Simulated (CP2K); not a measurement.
# Near-edge X-ray absorption of piperidine by TDDFT, part 2 of 2

Aim: the absorption lines of gas-phase piperidine (N K edge), atom by atom, and how they depend on functional, basis and the core-level correction.

CP2K 2026.2; core excitations of piperidine by linear-response TDDFT with core-valence separation.

So far. Step 4 (GW2X correction, N K edge): Against PBEh(45%) in aug-cc-pVDZ, the leading line moves by +5.08 eV, to 402.70 eV. Step 5 (Another functional, N K edge): Against PBEh(45%) in aug-cc-pVDZ, the leading line moves by +5.52 eV, to 403.14 eV; the strength of N4's goes from 0.0120 to 0.0211. The next line of N4 over the strength cut lies 1.88 eV higher, against 1.48.

### Step 6. GW2X on another functional, N K edge

Level of this step: core excitations by linear-response TDDFT with core-valence separation, all-electron GAPW, PBEh(60%), GW2X correction of the core level (CP2K).

Changed: functional from PBEh(45%) to PBEh(60%) and GW2X switched on. The orbitals of the earlier run with this functional and basis are copied in, so most of the SCF is skipped.

Input file run.inp:

```
&GLOBAL
  PROJECT mol
  RUN_TYPE ENERGY
  PRINT_LEVEL LOW
  PREFERRED_DIAG_LIBRARY SCALAPACK
&END GLOBAL
&FORCE_EVAL
  &DFT
    BASIS_SET_FILE_NAME EMSL_BASIS_SETS
    POTENTIAL_FILE_NAME POTENTIAL
    AUTO_BASIS RI_XAS MEDIUM
    CHARGE 0
    &MGRID
      CUTOFF 300
      REL_CUTOFF 50
      NGRIDS 5
    &END MGRID
    &QS
      METHOD GAPW
    &END QS
    &POISSON
      PERIODIC NONE
      PSOLVER WAVELET
    &END POISSON
    &SCF
      SCF_GUESS RESTART
      EPS_SCF 1.0E-07
      MAX_SCF 60
    &END SCF
    &XC
      &XC_FUNCTIONAL
        &HYB_GGA_XC_PBEH
          _BETA 0.60
        &END HYB_GGA_XC_PBEH
      &END XC_FUNCTIONAL
      &HF
        FRACTION 0.6
        &MEMORY
          MAX_MEMORY 6000
        &END MEMORY
      &END HF
    &END XC
    &XAS_TDP
      &DONOR_STATES
        DEFINE_EXCITED BY_INDEX
        ATOM_LIST 4
        STATE_TYPES 1s
        N_SEARCH 6
        LOCALIZE
      &END DONOR_STATES
      TAMM_DANCOFF T
      N_EXCITED 30
      GRID N 150 200
      &KERNEL
        RI_REGION 3
        &XC_FUNCTIONAL
          &HYB_GGA_XC_PBEH
            _BETA 0.60
          &END HYB_GGA_XC_PBEH
        &END XC_FUNCTIONAL
        &EXACT_EXCHANGE
          FRACTION 0.6
        &END EXACT_EXCHANGE
      &END KERNEL
      &GW2X
      &END GW2X
    &END XAS_TDP
    &LOCALIZE
    &END LOCALIZE
  &END DFT
  &SUBSYS
    &CELL
      ABC 13 13 13
      PERIODIC NONE
    &END CELL
    &TOPOLOGY
      &CENTER_COORDINATES
      &END CENTER_COORDINATES
    &END TOPOLOGY
    &COORD
      C     0.267795   -1.163185    0.568747
      C    -1.153759   -0.894380    0.033081
      C    -1.290758    0.571399   -0.460341
      N    -0.357934    1.504376    0.183519
      C     1.048678    1.147291   -0.093900
      C     1.300043   -0.376506   -0.245307
      H     0.334121   -0.854880    1.625070
      H     0.487072   -2.239747    0.553578
      H    -1.379938   -1.583974   -0.795619
      H    -1.893941   -1.102456    0.820151
      H    -1.098813    0.624934   -1.543496
      H    -2.315990    0.938562   -0.312163
      H    -0.518230    1.496365    1.192099
      H     1.658956    1.554753    0.724670
      H     1.367158    1.668620   -1.011851
      H     1.220061   -0.668980   -1.304273
      H     2.325480   -0.622193    0.066036
    &END COORD
    &KIND C
      BASIS_SET aug-cc-pVDZ
      POTENTIAL ALL
    &END KIND
    &KIND N
      BASIS_SET aug-cc-pVDZ
      POTENTIAL ALL
    &END KIND
    &KIND H
      BASIS_SET aug-cc-pVDZ
      POTENTIAL ALL
    &END KIND
  &END SUBSYS
&END FORCE_EVAL
```

Run with:

```console
$ OMP_NUM_THREADS=2 cp2k.psmp -i run.inp -o run.out
```

Numbers of over 12 decimals in the logs are rounded to 6 here.

Log:

```text
 [... SCF ...]
 Total energy:                                              -251.695656
 [...]
  # Start of calculations for donor state of type 1s for atom   4 of kind N
    The following localized MO(s) have been associated with the donor state(s)
    based on the overlap with the components of a minimal STO basis:
                                             Spin   MO index     overlap(sum)
                                                1          1          0.99541
[...]
4                        0.000010
      Final GW2X shift for this donor MO (eV):  -1.282532
    Calculations done:
    First singlet XAS excitation energy (eV):                401.857899
    Ionization potentials for XPS (GW2X):                    405.046332
  !===========================================================================!
  !     End of TDDFPT driven X-rays absorption spectroscopy calculations      !
  !===========================================================================!
 ENERGY| Total FORCE_EVAL ( QS ) energy [hartree]           -250.200200
```

Wall time 41 s (2 threads of Intel Xeon 6975P-C (Granite Rapids), shared host); peak memory 3 GiB.

The closing ENERGY line (-250.200 Ha) differs from the SCF total energy (-251.696 Ha); it is printed after the GW2X step and isn't used here.

Against PBEh(45%) in aug-cc-pVDZ, the leading line moves by +4.24 eV, to 401.86 eV. The next line of N4 over the strength cut lies 1.88 eV higher, against 1.48.

| atom | GW2X shift (eV) | core ionisation energy (eV) | leading line (eV) | term value (eV) |
| --- | --- | --- | --- | --- |
| N4 | -1.28 | 405.05 | 401.86 | 3.19 |

### Step 7. Another basis, N K edge

Changed: basis from aug-cc-pVDZ to 6-311G**.

Input file run.inp:

```
&GLOBAL
  PROJECT mol
  RUN_TYPE ENERGY
  PRINT_LEVEL LOW
  PREFERRED_DIAG_LIBRARY SCALAPACK
&END GLOBAL
&FORCE_EVAL
  &DFT
    BASIS_SET_FILE_NAME EMSL_BASIS_SETS
    POTENTIAL_FILE_NAME POTENTIAL
    AUTO_BASIS RI_XAS MEDIUM
    CHARGE 0
    &MGRID
      CUTOFF 300
      REL_CUTOFF 50
      NGRIDS 5
    &END MGRID
    &QS
      METHOD GAPW
    &END QS
    &POISSON
      PERIODIC NONE
      PSOLVER WAVELET
    &END POISSON
    &SCF
      SCF_GUESS ATOMIC
      EPS_SCF 1.0E-07
      MAX_SCF 60
    &END SCF
    &XC
      &XC_FUNCTIONAL
        &HYB_GGA_XC_PBEH
          _BETA 0.45
        &END HYB_GGA_XC_PBEH
      &END XC_FUNCTIONAL
      &HF
        FRACTION 0.45
        &MEMORY
          MAX_MEMORY 6000
        &END MEMORY
      &END HF
    &END XC
    &XAS_TDP
      &DONOR_STATES
        DEFINE_EXCITED BY_INDEX
        ATOM_LIST 4
        STATE_TYPES 1s
        N_SEARCH 6
        LOCALIZE
      &END DONOR_STATES
      TAMM_DANCOFF T
      N_EXCITED 30
      GRID N 150 200
      &KERNEL
        RI_REGION 3
        &XC_FUNCTIONAL
          &HYB_GGA_XC_PBEH
            _BETA 0.45
          &END HYB_GGA_XC_PBEH
        &END XC_FUNCTIONAL
        &EXACT_EXCHANGE
          FRACTION 0.45
        &END EXACT_EXCHANGE
      &END KERNEL
    &END XAS_TDP
    &LOCALIZE
    &END LOCALIZE
  &END DFT
  &SUBSYS
    &CELL
      ABC 13 13 13
      PERIODIC NONE
    &END CELL
    &TOPOLOGY
      &CENTER_COORDINATES
      &END CENTER_COORDINATES
    &END TOPOLOGY
    &COORD
      C     0.267795   -1.163185    0.568747
      C    -1.153759   -0.894380    0.033081
      C    -1.290758    0.571399   -0.460341
      N    -0.357934    1.504376    0.183519
      C     1.048678    1.147291   -0.093900
      C     1.300043   -0.376506   -0.245307
      H     0.334121   -0.854880    1.625070
      H     0.487072   -2.239747    0.553578
      H    -1.379938   -1.583974   -0.795619
      H    -1.893941   -1.102456    0.820151
      H    -1.098813    0.624934   -1.543496
      H    -2.315990    0.938562   -0.312163
      H    -0.518230    1.496365    1.192099
      H     1.658956    1.554753    0.724670
      H     1.367158    1.668620   -1.011851
      H     1.220061   -0.668980   -1.304273
      H     2.325480   -0.622193    0.066036
    &END COORD
    &KIND C
      BASIS_SET 6-311G**
      POTENTIAL ALL
    &END KIND
    &KIND N
      BASIS_SET 6-311G**
      POTENTIAL ALL
    &END KIND
    &KIND H
      BASIS_SET 6-311G**
      POTENTIAL ALL
    &END KIND
  &END SUBSYS
&END FORCE_EVAL
```

Log:

```text
 [... SCF ...]
 Total energy:                                              -251.690578
 [...]
  # Start of calculations for donor state of type 1s for atom   4 of kind N
    The following localized MO(s) have been associated with the donor state(s)
    based on the overlap with the components of a minimal STO basis:
                                             Spin   MO index     overlap(sum)
                                                1          1          0.99878
    The next best overlap for spin 1 is 0.00000 for MO with index    1
    Mulliken population analysis retricted to the associated MO(s) yields:
                                                  Spin  MO index     charge
                                                     1         1      0.999
    Calculations done:
    First singlet XAS excitation energy (eV):                397.607546
  !===========================================================================!
  !     End of TDDFPT driven X-rays absorption spectroscopy calculations      !
  !===========================================================================!
 ENERGY| Total FORCE_EVAL ( QS ) energy [hartree]           -251.690578
```

It took 62 s on 2 threads; peak memory 1.6 GiB.

Against PBEh(45%) in aug-cc-pVDZ, the leading line moves by -0.01 eV, to 397.61 eV; the strength of N4's goes from 0.0120 to 0.0190. The next line of N4 over the strength cut lies 1.74 eV higher, against 1.48.

| atom | energy (eV) | states | strength, one atom |
| --- | --- | --- | --- |
| N4 (bonded to 2 C and H) | 397.61 | 1 | 0.0190 |
|  | 399.35 | 1 | 0.0052 |
|  | 399.80 | 1 | 0.0141 |
|  | 400.00 | 1 | 0.0109 |

### Step 8. Full TDDFT, N K edge

Changed: the Tamm–Dancoff approximation dropped. The orbitals of the earlier run with this functional and basis are copied in, so most of the SCF is skipped.

Input file run.inp:

```
&GLOBAL
  PROJECT mol
  RUN_TYPE ENERGY
  PRINT_LEVEL LOW
  PREFERRED_DIAG_LIBRARY SCALAPACK
&END GLOBAL
&FORCE_EVAL
  &DFT
    BASIS_SET_FILE_NAME EMSL_BASIS_SETS
    POTENTIAL_FILE_NAME POTENTIAL
    AUTO_BASIS RI_XAS MEDIUM
    CHARGE 0
    &MGRID
      CUTOFF 300
      REL_CUTOFF 50
      NGRIDS 5
    &END MGRID
    &QS
      METHOD GAPW
    &END QS
    &POISSON
      PERIODIC NONE
      PSOLVER WAVELET
    &END POISSON
    &SCF
      SCF_GUESS RESTART
      EPS_SCF 1.0E-07
      MAX_SCF 60
    &END SCF
    &XC
      &XC_FUNCTIONAL
        &HYB_GGA_XC_PBEH
          _BETA 0.45
        &END HYB_GGA_XC_PBEH
      &END XC_FUNCTIONAL
      &HF
        FRACTION 0.45
        &MEMORY
          MAX_MEMORY 6000
        &END MEMORY
      &END HF
    &END XC
    &XAS_TDP
      &DONOR_STATES
        DEFINE_EXCITED BY_INDEX
        ATOM_LIST 4
        STATE_TYPES 1s
        N_SEARCH 6
        LOCALIZE
      &END DONOR_STATES
      TAMM_DANCOFF F
      N_EXCITED 30
      GRID N 150 200
      &KERNEL
        RI_REGION 3
        &XC_FUNCTIONAL
          &HYB_GGA_XC_PBEH
            _BETA 0.45
          &END HYB_GGA_XC_PBEH
        &END XC_FUNCTIONAL
        &EXACT_EXCHANGE
          FRACTION 0.45
        &END EXACT_EXCHANGE
      &END KERNEL
    &END XAS_TDP
    &LOCALIZE
    &END LOCALIZE
  &END DFT
  &SUBSYS
    &CELL
      ABC 13 13 13
      PERIODIC NONE
    &END CELL
    &TOPOLOGY
      &CENTER_COORDINATES
      &END CENTER_COORDINATES
    &END TOPOLOGY
    &COORD
      C     0.267795   -1.163185    0.568747
      C    -1.153759   -0.894380    0.033081
      C    -1.290758    0.571399   -0.460341
      N    -0.357934    1.504376    0.183519
      C     1.048678    1.147291   -0.093900
      C     1.300043   -0.376506   -0.245307
      H     0.334121   -0.854880    1.625070
      H     0.487072   -2.239747    0.553578
      H    -1.379938   -1.583974   -0.795619
      H    -1.893941   -1.102456    0.820151
      H    -1.098813    0.624934   -1.543496
      H    -2.315990    0.938562   -0.312163
      H    -0.518230    1.496365    1.192099
      H     1.658956    1.554753    0.724670
      H     1.367158    1.668620   -1.011851
      H     1.220061   -0.668980   -1.304273
      H     2.325480   -0.622193    0.066036
    &END COORD
    &KIND C
      BASIS_SET aug-cc-pVDZ
      POTENTIAL ALL
    &END KIND
    &KIND N
      BASIS_SET aug-cc-pVDZ
      POTENTIAL ALL
    &END KIND
    &KIND H
      BASIS_SET aug-cc-pVDZ
      POTENTIAL ALL
    &END KIND
  &END SUBSYS
&END FORCE_EVAL
```

Log:

```text
 [... SCF ...]
 Total energy:                                              -251.662333
 [...]
  # Start of calculations for donor state of type 1s for atom   4 of kind N
    The following localized MO(s) have been associated with the donor state(s)
    based on the overlap with the components of a minimal STO basis:
                                             Spin   MO index     overlap(sum)
                                                1          1          0.99459
    The next best overlap for spin 1 is 0.00000 for MO with index    1
    Mulliken population analysis retricted to the associated MO(s) yields:
                                                  Spin  MO index     charge
                                                     1         1      0.995
    Calculations done:
    First singlet XAS excitation energy (eV):                397.623287
  !===========================================================================!
  !     End of TDDFPT driven X-rays absorption spectroscopy calculations      !
  !===========================================================================!
 ENERGY| Total FORCE_EVAL ( QS ) energy [hartree]           -251.662333
```

Run time: 34 s. Hardware: 2 threads; peak memory 2.8 GiB.

Against PBEh(45%) in aug-cc-pVDZ, the leading lines stay where they were.

### Step 9. Scalar relativity, N K edge

Changed: relativity from none to ZORA.

Input file run.inp:

```
&GLOBAL
  PROJECT mol
  RUN_TYPE ENERGY
  PRINT_LEVEL LOW
  PREFERRED_DIAG_LIBRARY SCALAPACK
&END GLOBAL
&FORCE_EVAL
  &DFT
    BASIS_SET_FILE_NAME EMSL_BASIS_SETS
    POTENTIAL_FILE_NAME POTENTIAL
    AUTO_BASIS RI_XAS MEDIUM
    CHARGE 0
    &MGRID
      CUTOFF 300
      REL_CUTOFF 50
      NGRIDS 5
    &END MGRID
    &QS
      METHOD GAPW
    &END QS
    &POISSON
      PERIODIC NONE
      PSOLVER WAVELET
    &END POISSON
    &SCF
      SCF_GUESS ATOMIC
      EPS_SCF 1.0E-07
      MAX_SCF 60
    &END SCF
    &RELATIVISTIC
      METHOD ZORA
      ZORA_TYPE MP
      TRANSFORMATION ATOM
    &END RELATIVISTIC
    &XC
      &XC_FUNCTIONAL
        &HYB_GGA_XC_PBEH
          _BETA 0.45
        &END HYB_GGA_XC_PBEH
      &END XC_FUNCTIONAL
      &HF
        FRACTION 0.45
        &MEMORY
          MAX_MEMORY 6000
        &END MEMORY
      &END HF
    &END XC
    &XAS_TDP
      &DONOR_STATES
        DEFINE_EXCITED BY_INDEX
        ATOM_LIST 4
        STATE_TYPES 1s
        N_SEARCH 6
        LOCALIZE
      &END DONOR_STATES
      TAMM_DANCOFF T
      N_EXCITED 30
      GRID N 150 200
      &KERNEL
        RI_REGION 3
        &XC_FUNCTIONAL
          &HYB_GGA_XC_PBEH
            _BETA 0.45
          &END HYB_GGA_XC_PBEH
        &END XC_FUNCTIONAL
        &EXACT_EXCHANGE
          FRACTION 0.45
        &END EXACT_EXCHANGE
      &END KERNEL
    &END XAS_TDP
    &LOCALIZE
    &END LOCALIZE
  &END DFT
  &SUBSYS
    &CELL
      ABC 13 13 13
      PERIODIC NONE
    &END CELL
    &TOPOLOGY
      &CENTER_COORDINATES
      &END CENTER_COORDINATES
    &END TOPOLOGY
    &COORD
      C     0.267795   -1.163185    0.568747
      C    -1.153759   -0.894380    0.033081
      C    -1.290758    0.571399   -0.460341
      N    -0.357934    1.504376    0.183519
      C     1.048678    1.147291   -0.093900
      C     1.300043   -0.376506   -0.245307
      H     0.334121   -0.854880    1.625070
      H     0.487072   -2.239747    0.553578
      H    -1.379938   -1.583974   -0.795619
      H    -1.893941   -1.102456    0.820151
      H    -1.098813    0.624934   -1.543496
      H    -2.315990    0.938562   -0.312163
      H    -0.518230    1.496365    1.192099
      H     1.658956    1.554753    0.724670
      H     1.367158    1.668620   -1.011851
      H     1.220061   -0.668980   -1.304273
      H     2.325480   -0.622193    0.066036
    &END COORD
    &KIND C
      BASIS_SET aug-cc-pVDZ
      POTENTIAL ALL
    &END KIND
    &KIND N
      BASIS_SET aug-cc-pVDZ
      POTENTIAL ALL
    &END KIND
    &KIND H
      BASIS_SET aug-cc-pVDZ
      POTENTIAL ALL
    &END KIND
  &END SUBSYS
&END FORCE_EVAL
```

Log:

```text
 [... SCF ...]
 Total energy:                                              -251.807267
 [...]
  # Start of calculations for donor state of type 1s for atom   4 of kind N
    The following localized MO(s) have been associated with the donor state(s)
    based on the overlap with the components of a minimal STO basis:
                                             Spin   MO index     overlap(sum)
                                                1          1          0.99121
    The next best overlap for spin 1 is 0.00000 for MO with index    1
    Mulliken population analysis retricted to the associated MO(s) yields:
                                                  Spin  MO index     charge
                                                     1         1      0.991
    Calculations done:
    First singlet XAS excitation energy (eV):                398.179657
  !===========================================================================!
  !     End of TDDFPT driven X-rays absorption spectroscopy calculations      !
  !===========================================================================!
 ENERGY| Total FORCE_EVAL ( QS ) energy [hartree]           -251.807267
```

The job ended after 1.7 min (2 threads; peak memory 2.8 GiB; 3 min of CPU time).

Against PBEh(45%) in aug-cc-pVDZ, the leading line moves by +0.56 eV, to 398.18 eV.

### Step 10. The N K edge level by level

| level | exact exchange (%) | N4 (eV) |
| --- | --- | --- |
| PBEh(45%) | 45 | 397.62 |
| PBEh(60%) | 60 | 403.14 |
| PBEh(45%) + GW2X | 45 | 402.70 |
| PBEh(60%) + GW2X | 60 | 401.86 |

Leading lines.

### Step 11. Results

* N 1s ionisation energy, PBEh(45%) + GW2X: N4 404.94 eV
* N K edge, leading lines, PBEh(45%) + GW2X: N4 402.70 eV

In words: ZORA raises the N K line by 0.56 eV in this basis. With GW2X the ionisation energy of N4 follows the functional less (404.94 and 405.05 eV) than the term value does (2.24 and 3.19 eV). At the N K edge the leading line of N4 moves from 397.6 eV (PBEh(45%)) to 403.1 eV (PBEh(60%)); with GW2X it lies at 402.7 eV (PBEh(45%)) and 401.9 eV (PBEh(60%)). Lines are vertical, at one geometry, with no vibrational structure. GW2X ionisation energies and lines can be off by 1 to 2 eV either way, and a good line position may hide errors that cancel. These values hold no scalar relativity, about 0.2 eV for N 1s. Rydberg lines, and the discretised continuum above threshold, depend on the basis and the box.

[Banner, clock and machine lines of the logs are left out without a mark of their own.]

[Logs are printed without paths, hosts, clocks, repeated set-up lines and the standing remarks that a program may print on its own settings, such as how far it seeks lower states.]

[Hosts, paths, dates, database ids (printed as entryN), source tags and the programs' standing remarks are cut or masked in the printed files.]
